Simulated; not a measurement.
# A defect in a wire: SiC wire along [110], 2 atoms a period, H-terminated, C in place of one edge or surface Si, part 3 of 4

Aim: how much does this defect scatter, and at which energies?

DFT PBE, plane waves, PAW; relaxation of a wire's period (the session's first sound run).

So far. Step 2 (Relaxation of atoms and period): The cell's length comes to 3.155 Å with spin left out. Step 3 (The perfect wire): At the computed energy nearest the Fermi level there are 0 channels a spin; the gap is 5.07 eV.

**4. Relaxing the junction**

This step: DFT PBE, plane waves, PAW; relaxation of a junction in a wire, ends held.

System of this step: SiC wire along [110], 2 atoms a period, H-terminated, C in place of one edge or surface Si. The cell holds 54 atoms: 36 H, 8 Si and 10 C. Its edges and angles: a = 9.390 Å, b = 9.200 Å, c = 28.392 Å, α = 90.0°, β = 90.0°, γ = 90.0°. Regions: held atoms, 36 atoms (24 H, 6 Si and 6 C); free atoms, 18 atoms (12 H, 2 Si and 4 C). Vacuum lies along a and b. The structure's axis is c.

18 atoms at the defect are free to relax, while 36 stay where the perfect wire has them, so that the ends still repeat as a lead. The cutoff is set under the files' recommended one to save time.

The input, input.yaml:

```yaml
crystal:
  lattice:
    - [9.39, 0.0, 0.0]
    - [0.0, 9.2, 0.0]
    - [0.0, 0.0, 28.3924844664]
  atoms:
    - { symbol: H, position: [0.362524868, 0.631398121, 0.0] }
    - { symbol: Si, position: [0.456773125, 0.500027171, 0.0] }
    - { symbol: C, position: [0.56670541, 0.500027171, 0.055555556] }
    - { symbol: H, position: [0.636549719, 0.40378615, 0.055555556] }
    - { symbol: H, position: [0.636549719, 0.596268192, 0.055555556] }
    - { symbol: H, position: [0.362524868, 0.368656221, 0.0] }
    - { symbol: H, position: [0.362524868, 0.631398121, 0.111111111] }
    - { symbol: Si, position: [0.456773125, 0.500027171, 0.111111111] }
    - { symbol: C, position: [0.56670541, 0.500027171, 0.166666667] }
    - { symbol: H, position: [0.636549719, 0.40378615, 0.166666667] }
    - { symbol: H, position: [0.636549719, 0.596268192, 0.166666667] }
    - { symbol: H, position: [0.362524868, 0.368656221, 0.111111111] }
    - { symbol: H, position: [0.362524868, 0.631398121, 0.222222222] }
    - { symbol: Si, position: [0.456773125, 0.500027171, 0.222222222] }
    - { symbol: C, position: [0.56670541, 0.500027171, 0.277777778] }
    - { symbol: H, position: [0.636549719, 0.40378615, 0.277777778] }
    - { symbol: H, position: [0.636549719, 0.596268192, 0.277777778] }
    - { symbol: H, position: [0.362524868, 0.368656221, 0.222222222] }
    - { symbol: H, position: [0.362524868, 0.631398121, 0.333333333] }
    - { symbol: Si, position: [0.456773125, 0.500027171, 0.333333333] }
    - { symbol: C, position: [0.56670541, 0.500027171, 0.388888889] }
    - { symbol: H, position: [0.636549719, 0.40378615, 0.388888889] }
    - { symbol: H, position: [0.636549719, 0.596268192, 0.388888889] }
    - { symbol: H, position: [0.362524868, 0.368656221, 0.333333333] }
    - { symbol: H, position: [0.362524868, 0.631398121, 0.444444444] }
    - { symbol: C, position: [0.456773125, 0.500027171, 0.444444444], spin: 0.3 }
    - { symbol: C, position: [0.56670541, 0.500027171, 0.5] }
    - { symbol: H, position: [0.636549719, 0.40378615, 0.5] }
    - { symbol: H, position: [0.636549719, 0.596268192, 0.5] }
    - { symbol: H, position: [0.362524868, 0.368656221, 0.444444444] }
    - { symbol: H, position: [0.362524868, 0.631398121, 0.555555556] }
    - { symbol: Si, position: [0.456773125, 0.500027171, 0.555555556] }
    - { symbol: C, position: [0.56670541, 0.500027171, 0.611111111] }
    - { symbol: H, position: [0.636549719, 0.40378615, 0.611111111] }
    - { symbol: H, position: [0.636549719, 0.596268192, 0.611111111] }
    - { symbol: H, position: [0.362524868, 0.368656221, 0.555555556] }
    - { symbol: H, position: [0.362524868, 0.631398121, 0.666666667] }
    - { symbol: Si, position: [0.456773125, 0.500027171, 0.666666667] }
    - { symbol: C, position: [0.56670541, 0.500027171, 0.722222222] }
    - { symbol: H, position: [0.636549719, 0.40378615, 0.722222222] }
    - { symbol: H, position: [0.636549719, 0.596268192, 0.722222222] }
    - { symbol: H, position: [0.362524868, 0.368656221, 0.666666667] }
    - { symbol: H, position: [0.362524868, 0.631398121, 0.777777778] }
    - { symbol: Si, position: [0.456773125, 0.500027171, 0.777777778] }
    - { symbol: C, position: [0.56670541, 0.500027171, 0.833333333] }
    - { symbol: H, position: [0.636549719, 0.40378615, 0.833333333] }
    - { symbol: H, position: [0.636549719, 0.596268192, 0.833333333] }
    - { symbol: H, position: [0.362524868, 0.368656221, 0.777777778] }
    - { symbol: H, position: [0.362524868, 0.631398121, 0.888888889] }
    - { symbol: Si, position: [0.456773125, 0.500027171, 0.888888889] }
    - { symbol: C, position: [0.56670541, 0.500027171, 0.944444444] }
    - { symbol: H, position: [0.636549719, 0.40378615, 0.944444444] }
    - { symbol: H, position: [0.636549719, 0.596268192, 0.944444444] }
    - { symbol: H, position: [0.362524868, 0.368656221, 0.888888889] }
magnetization:
  spin_polarized: true
kpoints:
  mp_grid: { grid: [1, 1, 1] }
scf:
  occupations: { method: fermi_dirac, width: 0.1 }
hamiltonian:
  xc: pbe
relax:
  constraints:
    - { sites: [0, 1, 2, 3, 4, 5, 6, 7, 8, 9, 10, 11, 12, 13, 14, 15, 16, 17, 36, 37, 38, 39, 40, 41, 42, 43, 44, 45, 46, 47, 48, 49, 50, 51, 52, 53] }
  f_tol: 0.06
  max_steps: 35
basis:
  ecutwfc: "350 eV"
```

Launch:

```bash
dft run input.yaml --threads 4 --pin off --max-ram 16384MiB --backend cpu --events-out ev --progress --plain --runs-dir out
```

Numbers of over 12 decimals in the logs are rounded to 6 here.

The log of the run:

```text
[...]
Warning: crystal.symmetry: narrowed to the stabiliser of the relax constraints — unitary ops 4 → 2; lowered at sites 14, 15, 16, 32, 33, 34 (the operations that carried what is held of a site onto what its image site leaves free; the constrained walk keeps no symmetry that its constraints do not admit)
[...]
Crystal: 54 atoms, lattice volume = 2452.770 Å³
Basis set: ecut = 350 eV, 36403 PW (Γ), exchange–correlation on 120×120×360 points (8 copies of the dense FFT grid, shifted against one another)
Bands: 109, of which v1, the nominal top of the filled ones, is band 54 counted from 1 (53 counted from 0)
Symmetry: 2 space group operations
k-points: 1
[...]
Starting moments: Σ|m| = 0.3 μB on 1 of 54 sites
[...]
SCF iter   1: F=—  HF=-8197.067466 eV  |F-HF|=—  |Δ(HF+E_count)|=         —  Δρ=2.67e-2 (↑2.67e-2 ↓2.67e-2)  dr2=8.68e1  dr2_m=1.80e-2  M=0.000 μB ∫|m|=0.121 μB  β_m=0.30  ethr=3.10e-3  ⟨swp⟩=11.0  Hψ=1455  notcnv=0  defer=2
[...]
spin=Collinear: Resta preconditioning applied to the charge; magnetization (m = ρ↑ − ρ↓) channel mixes plain (no charge-response kernel on spin).
SCF iter   2: F=—  HF=-8174.996643 eV  |F-HF|=—  |Δ(HF+E_count)|=    2.21e1  Δρ=1.40e-2 (↑1.39e-2 ↓1.40e-2)  dr2=1.84e1  dr2_m=9.84e-3  M=0.000 μB ∫|m|=0.114 μB  β_m=0.30  ethr=3.10e-3  ⟨swp⟩=3.0  Hψ=446  notcnv=0  defer=100
[...]
SCF iter   7: F=—  HF=-8168.663188 eV  |F-HF|=—  |Δ(HF+E_count)|=   1.30e-3  Δρ=2.20e-4 (↑2.20e-4 ↓2.14e-4)  dr2=6.74e-4  dr2_m=7.86e-4  M=0.000 μB ∫|m|=0.046 μB  β_m=0.30  ethr=4.70e-6  ⟨swp⟩=2.0  Hψ=233  notcnv=0  defer=91
[...]
spin-set hold released at iteration 7 (site moments contracting): the magnetisation degrees of freedom join the quasi-Newton model from the next iteration; the mixer history was flushed
SCF iter   8: F=—  HF=-8168.663650 eV  |F-HF|=—  |Δ(HF+E_count)|=   4.62e-4  Δρ=1.70e-4 (↑1.70e-4 ↓1.68e-4)  dr2=2.89e-4  dr2_m=5.09e-4  M=0.000 μB ∫|m|=0.039 μB  β_m=0.65  ethr=6.24e-7  ⟨swp⟩=1.5  Hψ=219  notcnv=0  defer=91
[...]
SCF iter  12: F=-8168.664567 eV  HF=-8168.664567 eV  |F-HF|=9.29e-8  |Δ(HF+E_count)|=   5.98e-7  Δρ=2.94e-6 (↑1.72e-6 ↓2.94e-6)  dr2=3.30e-7  dr2_m=7.67e-8  M=-0.000 μB ∫|m|=0.001 μB  ethr=3.94e-9  ⟨swp⟩=3.0  Hψ=409  notcnv=0
WARN: the starting moments were not kept: the SCF closed with an absolute magnetisation of 5.5e-4 μB, where they sum to 0.3 μB in size (1 site). That is at most 0.1 of that sum. Measured as dr2_m measures the in/out step, that magnetisation stands 5.6e-8 eV from none, at or under the dr2_threshold of 9.0e-5 eV: it is no larger than a step whose dr2_m would equal this threshold. The system may hold no moment; this SCF [...]
SCF 1 converged in 12 iterations: F = -8168.664567 eV  dr2 = 3.30e-7
[...]
relax step   1: F+E_penalty+E_count = -8168.66456715 eV  Δ(F+E_penalty+E_count) = +0.000e0 eV  max|allowed force component| = 3.682e0 eV/Å  Δτ_max = 0.0000 Å  (12 SCF iters, dr2 threshold 9.00e-5 eV, accepted)
[...]
Starting moments: Σ|m| = 0.3 μB on 1 of 54 sites; this step starts from the density that it was given
[...]
SCF iter   5: F=-8170.820943 eV  HF=-8170.820931 eV  |F-HF|=1.22e-5  |Δ(HF+E_count)|=   4.92e-5  Δρ=3.41e-5 (↑3.34e-5 ↓3.41e-5)  dr2=6.55e-5  dr2_m=2.62e-8  M=0.000 μB ∫|m|=0.000 μB  ethr=9.26e-8  ⟨swp⟩=3.0  Hψ=612  notcnv=0
the starting moments were not kept: the SCF closed with an absolute magnetisation of 1.4e-4 μB, where they sum to 0.3 μB in size (1 site). That is at most 0.1 of that sum. Measured as dr2_m measures the in/out step, that magnetisation stands 4.3e-9 eV from none, at or under the dr2_threshold of 1.0e-4 eV: it is no larger than a step whose dr2_m would equal this threshold.
SCF 2 converged in 5 iterations: F = -8170.820943 eV  dr2 = 6.55e-5
[...]
relax step   2: F+E_penalty+E_count = -8170.82094294 eV  Δ(F+E_penalty+E_count) = -2.156e0 eV  max|allowed force component| = 3.054e0 eV/Å  Δτ_max = 0.1949 Å  (5 SCF iters, dr2 threshold 1.00e-4 eV, accepted)
[...]
SCF iter   1: F=—  HF=-8172.459689 eV  |F-HF|=—  |Δ(HF+E_count)|=         —  Δρ=3.21e-3 (↑3.20e-3 ↓3.21e-3)  dr2=9.96e-1  dr2_m=6.19e-6  M=-0.000 μB ∫|m|=0.001 μB  β_m=0.30  ethr=8.39e-4  ⟨swp⟩=1.0  Hψ=904  notcnv=0  defer=88
eigensolver tolerance schedule calibrated: the retry pair's looser diagonalisation under-reported the residual by θ = 0.09 (0.16/decade); ethr = c·dr2/N_el runs at the constant in force after the calibration composes with the one it found (an armed cap, an earlier calibration), c = 3.9e-2
[...]
SCF iter   2: F=—  HF=-8172.235389 eV  |F-HF|=—  |Δ(HF+E_count)|=   2.24e-1  Δρ=1.55e-3 (↑1.54e-3 ↓1.55e-3)  dr2=1.31e-1  dr2_m=3.52e-6  M=0.000 μB ∫|m|=0.001 μB  β_m=0.37  ethr=3.61e-4  ⟨swp⟩=3.0  Hψ=252  notcnv=0  defer=88
[...]
SCF iter   5: F=-8172.213891 eV  HF=-8172.213894 eV  |F-HF|=2.83e-6  |Δ(HF+E_count)|=   7.20e-6  Δρ=3.01e-5 (↑3.01e-5 ↓2.95e-5)  dr2=5.35e-5  dr2_m=1.76e-8  M=0.000 μB ∫|m|=0.000 μB  ethr=3.62e-8  ⟨swp⟩=3.0  Hψ=662  notcnv=0
[...]
SCF 3 converged in 5 iterations: F = -8172.213891 eV  dr2 = 5.35e-5
relax step   3: F+E_penalty+E_count = -8172.21389140 eV  Δ(F+E_penalty+E_count) = -1.393e0 eV  max|allowed force component| = 2.743e0 eV/Å  Δτ_max = 0.1950 Å  (5 SCF iters, dr2 threshold 1.00e-4 eV, accepted)
[...]
relax step   4: F+E_penalty+E_count = -8172.54696353 eV  Δ(F+E_penalty+E_count) = -3.331e-1 eV  max|allowed force component| = 2.405e0 eV/Å  Δτ_max = 0.1989 Å  (7 SCF iters, dr2 threshold 1.00e-4 eV, accepted)
[...]
relax step   5: F+E_penalty+E_count = -8172.64981517 eV  Δ(F+E_penalty+E_count) = -1.029e-1 eV  max|allowed force component| = 1.243e0 eV/Å  Δτ_max = 0.2000 Å  (7 SCF iters, dr2 threshold 1.00e-4 eV, accepted)
[...]
relax step   6: F+E_penalty+E_count = -8172.78246308 eV  Δ(F+E_penalty+E_count) = -1.326e-1 eV  max|allowed force component| = 2.078e-1 eV/Å  Δτ_max = 0.1823 Å  (6 SCF iters, dr2 threshold 1.00e-4 eV, accepted)
[...]
relax step   7: F+E_penalty+E_count = -8172.78382175 eV  Δ(F+E_penalty+E_count) = -1.359e-3 eV  max|allowed force component| = 2.436e-1 eV/Å  Δτ_max = 0.0518 Å  (9 SCF iters, accepted)
[...]
relax step   9: F+E_penalty+E_count = -8172.79281904 eV  Δ(F+E_penalty+E_count) = -7.694e-9 eV  max|allowed force component| = 1.426e-2 eV/Å  Δτ_max = 0.0000 Å  (4 SCF iters, accepted)
SCF converged after 4 iterations
Magnetization: 0.0000 μB (54.0000 up, 54.0000 down)
Absolute magnetization: 0.0000 μB (∫|ρ↑−ρ↓|, with the PAW one-centre terms)
[...]
Per-site moments (μB) at R_I (Å): [(2.0539200262051182e-10, 0.617918), (-1.3644585968111179e-10, 0.617918), (-3.0499420514075064e-10, 0.454516), (1.7279117301283105e-10, 0.454516), (1.7279117416662483e-10, 0.454516), (2.0539199782135125e-10, 0.617918), (5.28826775659063e-10, 0.617918), (2.1047820203197243e-11, 0.617918), (-2.4545509858017106e-9, 0.454516), (1.2554557260570326e-9, 0.454516), (1.2554557177511956e-9, 0. [...]
Free energy (F): -8172.792819 eV
[...]
Internal energy: -8172.792819 eV  (E = F + TS)
E sigma→0 (E₀):  -8172.792819 eV
Fermi energy:    -2.539325 eV
[...]
--- Forces (eV/Å), atoms counted from 1 ---
  atom   1  H     -0.00582068     0.00905739    -0.00171091
  atom   2  Si     0.01156630    -0.00000000     0.00959024
  atom   3  C     -0.04209580     0.00000000    -0.00000544
  atom   4  H      0.02218574    -0.03236266    -0.00022215
  atom   5  H      0.02218574     0.03236266    -0.00022215
  atom   6  H     -0.00582068    -0.00905739    -0.00171091
  atom   7  H     -0.00447840     0.00847428    -0.00183664
  atom   8  Si    -0.00200904    -0.00000000     0.00895435
  atom   9  C     -0.01197204    -0.00000000     0.04344229
  atom  10  H      0.02445496    -0.03237336    -0.00449326
  atom  11  H      0.02445496     0.03237336    -0.00449326
  atom  12  H     -0.00447840    -0.00847428    -0.00183664
  atom  13  H     -0.00026203     0.00995028    -0.01302791
  atom  14  Si    -0.13305729    -0.00000000     0.17973583
  atom  15  C     -0.07198087    -0.00000000     0.93913162
  atom  16  H      0.07088418    -0.02834894    -0.05704679
  atom  17  H      0.07088418     0.02834894    -0.05704679
  atom  18  H     -0.00026203    -0.00995028    -0.01302791
  atom  19  H      0.00154509     0.00220501    -0.00051828
  atom  20  Si    -0.00138681    -0.00000000     0.00780474
  atom  21  C      0.01302404     0.00000000    -0.00332085
  atom  22  H     -0.00168382     0.00994304    -0.00016932
  atom  23  H     -0.00168382    -0.00994304    -0.00016932
  atom  24  H      0.00154509    -0.00220501    -0.00051828
  atom  25  H      0.00235041     0.00481639     0.00033144
  atom  26  C     -0.00799251     0.00000000    -0.00354069
  atom  27  C      0.01426269    -0.00000000     0.00353750
  atom  28  H     -0.00221893     0.00985917     0.00090581
  atom  29  H     -0.00221893    -0.00985917     0.00090581
  atom  30  H      0.00235041    -0.00481639     0.00033144
  atom  31  H      0.00372455    -0.00170978     0.00259006
  atom  32  Si    -0.00344330     0.00000000    -0.00681591
  atom  33  C      0.00066988     0.00000000    -0.00145005
  atom  34  H      0.00174605     0.00067338     0.00189884
  atom  35  H      0.00174605    -0.00067338     0.00189884
  atom  36  H      0.00372455     0.00170978     0.00259006
  atom  37  H     -0.00205382     0.01214189     0.06857258
  atom  38  Si    -0.12901520     0.00000000    -0.96220586
  atom  39  C      0.11776744     0.00000000    -0.22310692
  atom  40  H      0.03358015    -0.03110221     0.02179580
  atom  41  H      0.03358015     0.03110221     0.02179580
  atom  42  H     -0.00205382    -0.01214189     0.06857258
  atom  43  H      0.00220955     0.00610977    -0.00250274
  atom  44  Si    -0.06108308    -0.00000000     0.01135706
  atom  45  C     -0.02650645     0.00000000    -0.03679515
  atom  46  H      0.02312838    -0.03221838     0.00297885
  atom  47  H      0.02312838     0.03221838     0.00297885
  atom  48  H      0.00220955    -0.00610977    -0.00250274
  atom  49  H     -0.00497425     0.00869772    -0.00220306
  atom  50  Si     0.00397766    -0.00000000     0.01297072
  atom  51  C     -0.04351052     0.00000000    -0.01123119
  atom  52  H      0.02207596    -0.03241608     0.00063020
  atom  53  H      0.02207596     0.03241608     0.00063020
  atom  54  H     -0.00497425    -0.00869772    -0.00220306
  max |Σ_I F_I| component: 2.65e-6 eV/Å
--- Relaxed structure (9 steps of the walk, 9 accepted, 0 SCFs on fresh bases) ---
  F+E_penalty+E_count = -8172.79281904 eV   max|allowed force component| = 1.426e-2 eV/Å
  atoms:
    - { symbol: H, position: [0.362525, 0.631398, -5.555553914281407e-11] }
    - { symbol: Si, position: [0.456773, 0.500027171, -5.555553914281407e-11] }
    - { symbol: C, position: [0.566705, 0.500027171, 0.055556] }
    - { symbol: H, position: [0.636549719, 0.403786, 0.055556] }
    - { symbol: H, position: [0.636549719, 0.596268, 0.055556] }
    - { symbol: H, position: [0.362525, 0.368656221, -5.555553914281407e-11] }
    - { symbol: H, position: [0.362525, 0.631398, 0.111111] }
    - { symbol: Si, position: [0.456773, 0.500027171, 0.111111] }
    - { symbol: C, position: [0.566705, 0.500027171, 0.166667] }
    - { symbol: H, position: [0.636549719, 0.403786, 0.166667] }
    - { symbol: H, position: [0.636549719, 0.596268, 0.166667] }
    - { symbol: H, position: [0.362525, 0.368656221, 0.111111] }
    - { symbol: H, position: [0.362525, 0.631398, 0.222222] }
    - { symbol: Si, position: [0.456773, 0.500027171, 0.222222] }
    - { symbol: C, position: [0.566705, 0.500027171, 0.277778] }
    - { symbol: H, position: [0.636549719, 0.403786, 0.277778] }
    - { symbol: H, position: [0.636549719, 0.596268, 0.277778] }
    - { symbol: H, position: [0.362525, 0.368656221, 0.222222] }
    - { symbol: H, position: [0.368837, 0.631268, 0.337194] }
    - { symbol: Si, position: [0.463727, 0.500027171, 0.337158] }
    - { symbol: C, position: [0.567107, 0.500027171, 0.396523] }
    - { symbol: H, position: [0.638202, 0.404360, 0.396698] }
    - { symbol: H, position: [0.638202, 0.595694, 0.396698] }
    - { symbol: H, position: [0.368837, 0.368787, 0.337194] }
    - { symbol: H, position: [0.404578, 0.595538, 0.442167] }
    - { symbol: C, position: [0.475491, 0.500027171, 0.442613] }
    - { symbol: C, position: [0.561916, 0.500027171, 0.489750] }
    - { symbol: H, position: [0.633061, 0.404396, 0.490390] }
    - { symbol: H, position: [0.633061, 0.595659, 0.490390] }
    - { symbol: H, position: [0.404578, 0.404517, 0.442167] }
    - { symbol: H, position: [0.359187, 0.631384, 0.547675] }
    - { symbol: Si, position: [0.453897, 0.500027171, 0.548238] }
    - { symbol: C, position: [0.557757, 0.500027171, 0.607002] }
    - { symbol: H, position: [0.628879, 0.404294, 0.606857] }
    - { symbol: H, position: [0.628879, 0.595760, 0.606857] }
    - { symbol: H, position: [0.359187, 0.368670, 0.547675] }
    - { symbol: H, position: [0.362525, 0.631398, 0.666667] }
    - { symbol: Si, position: [0.456773, 0.500027171, 0.666667] }
    - { symbol: C, position: [0.566705, 0.500027171, 0.722222] }
    - { symbol: H, position: [0.636549719, 0.403786, 0.722222] }
    - { symbol: H, position: [0.636549719, 0.596268, 0.722222] }
    - { symbol: H, position: [0.362525, 0.368656221, 0.666667] }
    - { symbol: H, position: [0.362525, 0.631398, 0.777778] }
    - { symbol: Si, position: [0.456773, 0.500027171, 0.777778] }
    - { symbol: C, position: [0.566705, 0.500027171, 0.833333] }
    - { symbol: H, position: [0.636549719, 0.403786, 0.833333] }
    - { symbol: H, position: [0.636549719, 0.596268, 0.833333] }
    - { symbol: H, position: [0.362525, 0.368656221, 0.777778] }
    - { symbol: H, position: [0.362525, 0.631398, 0.888889] }
    - { symbol: Si, position: [0.456773, 0.500027171, 0.888889] }
    - { symbol: C, position: [0.566705, 0.500027171, 0.944444] }
    - { symbol: H, position: [0.636549719, 0.403786, 0.944444] }
    - { symbol: H, position: [0.636549719, 0.596268, 0.944444] }
    - { symbol: H, position: [0.362525, 0.368656221, 0.888889] }
```

It took 72 s on 4 threads of Arm Neoverse V1, shared host; peak memory 1.8 GiB.

Step by step:

| step | energy less that of the first step (eV) | largest force component (eV/Å) |
| --- | --- | --- |
| 1 | 0.0000 | 3.6825 |
| 2 | -2.1564 | 3.0539 |
| 3 | -3.5493 | 2.7428 |
| 4 | -3.8824 | 2.4045 |
| 5 | -3.9852 | 1.2426 |
| 6 | -4.1179 | 0.2078 |
| 7 | -4.1193 | 0.2436 |
| 8 | -4.1283 | 0.0142 |
| 9 | -4.1283 | 0.0143 |

The atoms that moved most (Å):

| atom | dx | dy | dz | length |
| --- | --- | --- | --- | --- |
| H30 | 0.395 | 0.330 | -0.065 | 0.519 |
| H25 | 0.395 | -0.330 | -0.065 | 0.519 |
| C27 | -0.045 | 0.000 | -0.291 | 0.294 |
| H28 | -0.033 | 0.006 | -0.273 | 0.275 |
| H29 | -0.033 | -0.006 | -0.273 | 0.275 |
| H31 | -0.031 | 0.000 | -0.224 | 0.226 |
| H36 | -0.031 | 0.000 | -0.224 | 0.226 |
| H23 | 0.016 | -0.005 | 0.222 | 0.222 |

The largest force component on a free atom ends at 0.014 eV/Å, under the limit of 0.06. 

(Part 3 of 4 ends here.)

[Logs are printed without paths, hosts, clocks, repeated set-up lines and the standing remarks that a program may print on its own settings, such as how far it seeks lower states.]

[Hosts, paths, dates, database ids (printed as entryN), source tags and the programs' standing remarks are cut or masked in the printed files.]
